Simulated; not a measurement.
## 1T-HgClBr under 1T-NiS2, AC: dipole of the cell against applied field, fitted and tested on a withheld row

System: 1T-HgClBr under 1T-NiS2, AC, 1 Br, 1 Hg, 1 Cl, 2 S and 1 Ni in the cell. Cell as run: a = 3.536, b = 3.536, c = 27.164 Å, angles 90.0, 90.0, 120.0°, 6 atoms. From the study “Stack of 1T-HgClBr under 1T-NiS2, shifted by two thirds of the diagonal in a perpendicular field”.

Method: plane-wave DFT, PBE-D3(BJ), built-in PAW; response to a field along the normal, atoms held. The program's warnings: xc potential rough in thin density. Semilocal functionals give gaps that are too small, and excitons are not included. The main runs have no spin polarisation; a magnetic state could lie lower and would change these results. Spin-orbit coupling is left out, which matters for the bands of elements this heavy.

Computed values, one withheld:

| applied field (V/Å) | dipole of the cell (e·Å) |
| --- | --- |
| -0.2 | -0.1433 |
| -0.1 | -0.0835 |
| 0 | -0.0234 |
| 0.1 | 0.0369 |
| 0.2 | ? |
| 0.35 | 0.1891 |

What dipole of the cell should the row at applied field = 0.2 V/Å hold? Fit a suitable law to the other rows.

**Law.** In a weak field the induced dipole is proportional to the field, so the points should lie on a straight line whose intercept is the permanent dipole. In symbols, p = c0 + c1 F, with dipole of the cell in e·Å.

**Fit.** Least squares on 5 rows: the means are 0.03 for F and -0.00484 for the value; the sums about the means are Sxx = 0.178 and Sxy = 0.107611. So c1 = Sxy/Sxx = 0.604556 and c0 = -0.00484 − c1 × 0.03 = -0.022977.

| applied field (V/Å) | computed | fit | computed − fit |
| --- | --- | --- | --- |
| -0.2 | -0.1433 | -0.14389 | 0.00059 |
| -0.1 | -0.0835 | -0.08343 | -0.00007 |
| 0 | -0.0234 | -0.02298 | -0.00042 |
| 0.1 | 0.0369 | 0.03748 | -0.00058 |
| 0.35 | 0.1891 | 0.18862 | 0.00048 |

The slope, 0.605 e Å²/V, is the response of the cell; times 14.40 eV Å it is a polarisability volume α of 8.71 Å³. Over the cell's area of 10.83 Å², 4πα/A = 10.1 Å, which in a slab model is d (1 − 1/ε).

**Prediction.** At applied field = 0.2 V/Å the law predicts 0.09793 e·Å. The computed value is 0.0975 e·Å, 0.00043 below the prediction (0.4 % of it). The row lies between fitted rows, so this is an interpolation. The miss is about equal to the rms residual of the fit, 0.00047.

Wall times in the study that this comes from, which may hold more runs than are used here (PBE-D3(BJ), NiHgS2BrCl, 6 atoms, k-mesh 18×18×1, cutoff 420 eV), all on 4 threads of Intel Xeon 6975P-C (Granite Rapids), shared host:

| run | runs | wall time |
| --- | --- | --- |
| SCF, bands and DOS | 2 | 18 to 19 s each |
| SCF and bands | 4 | 12 s each |

[Hosts, paths, dates, database ids (printed as entryN), source tags and the programs' standing remarks are cut or masked in the printed files.]

[Maps of the electrostatic potential energy from the program leave out the sawtooth potential of an applied field or a dipole correction, so their vacuum need not be flat; planar profiles and work functions include it.]
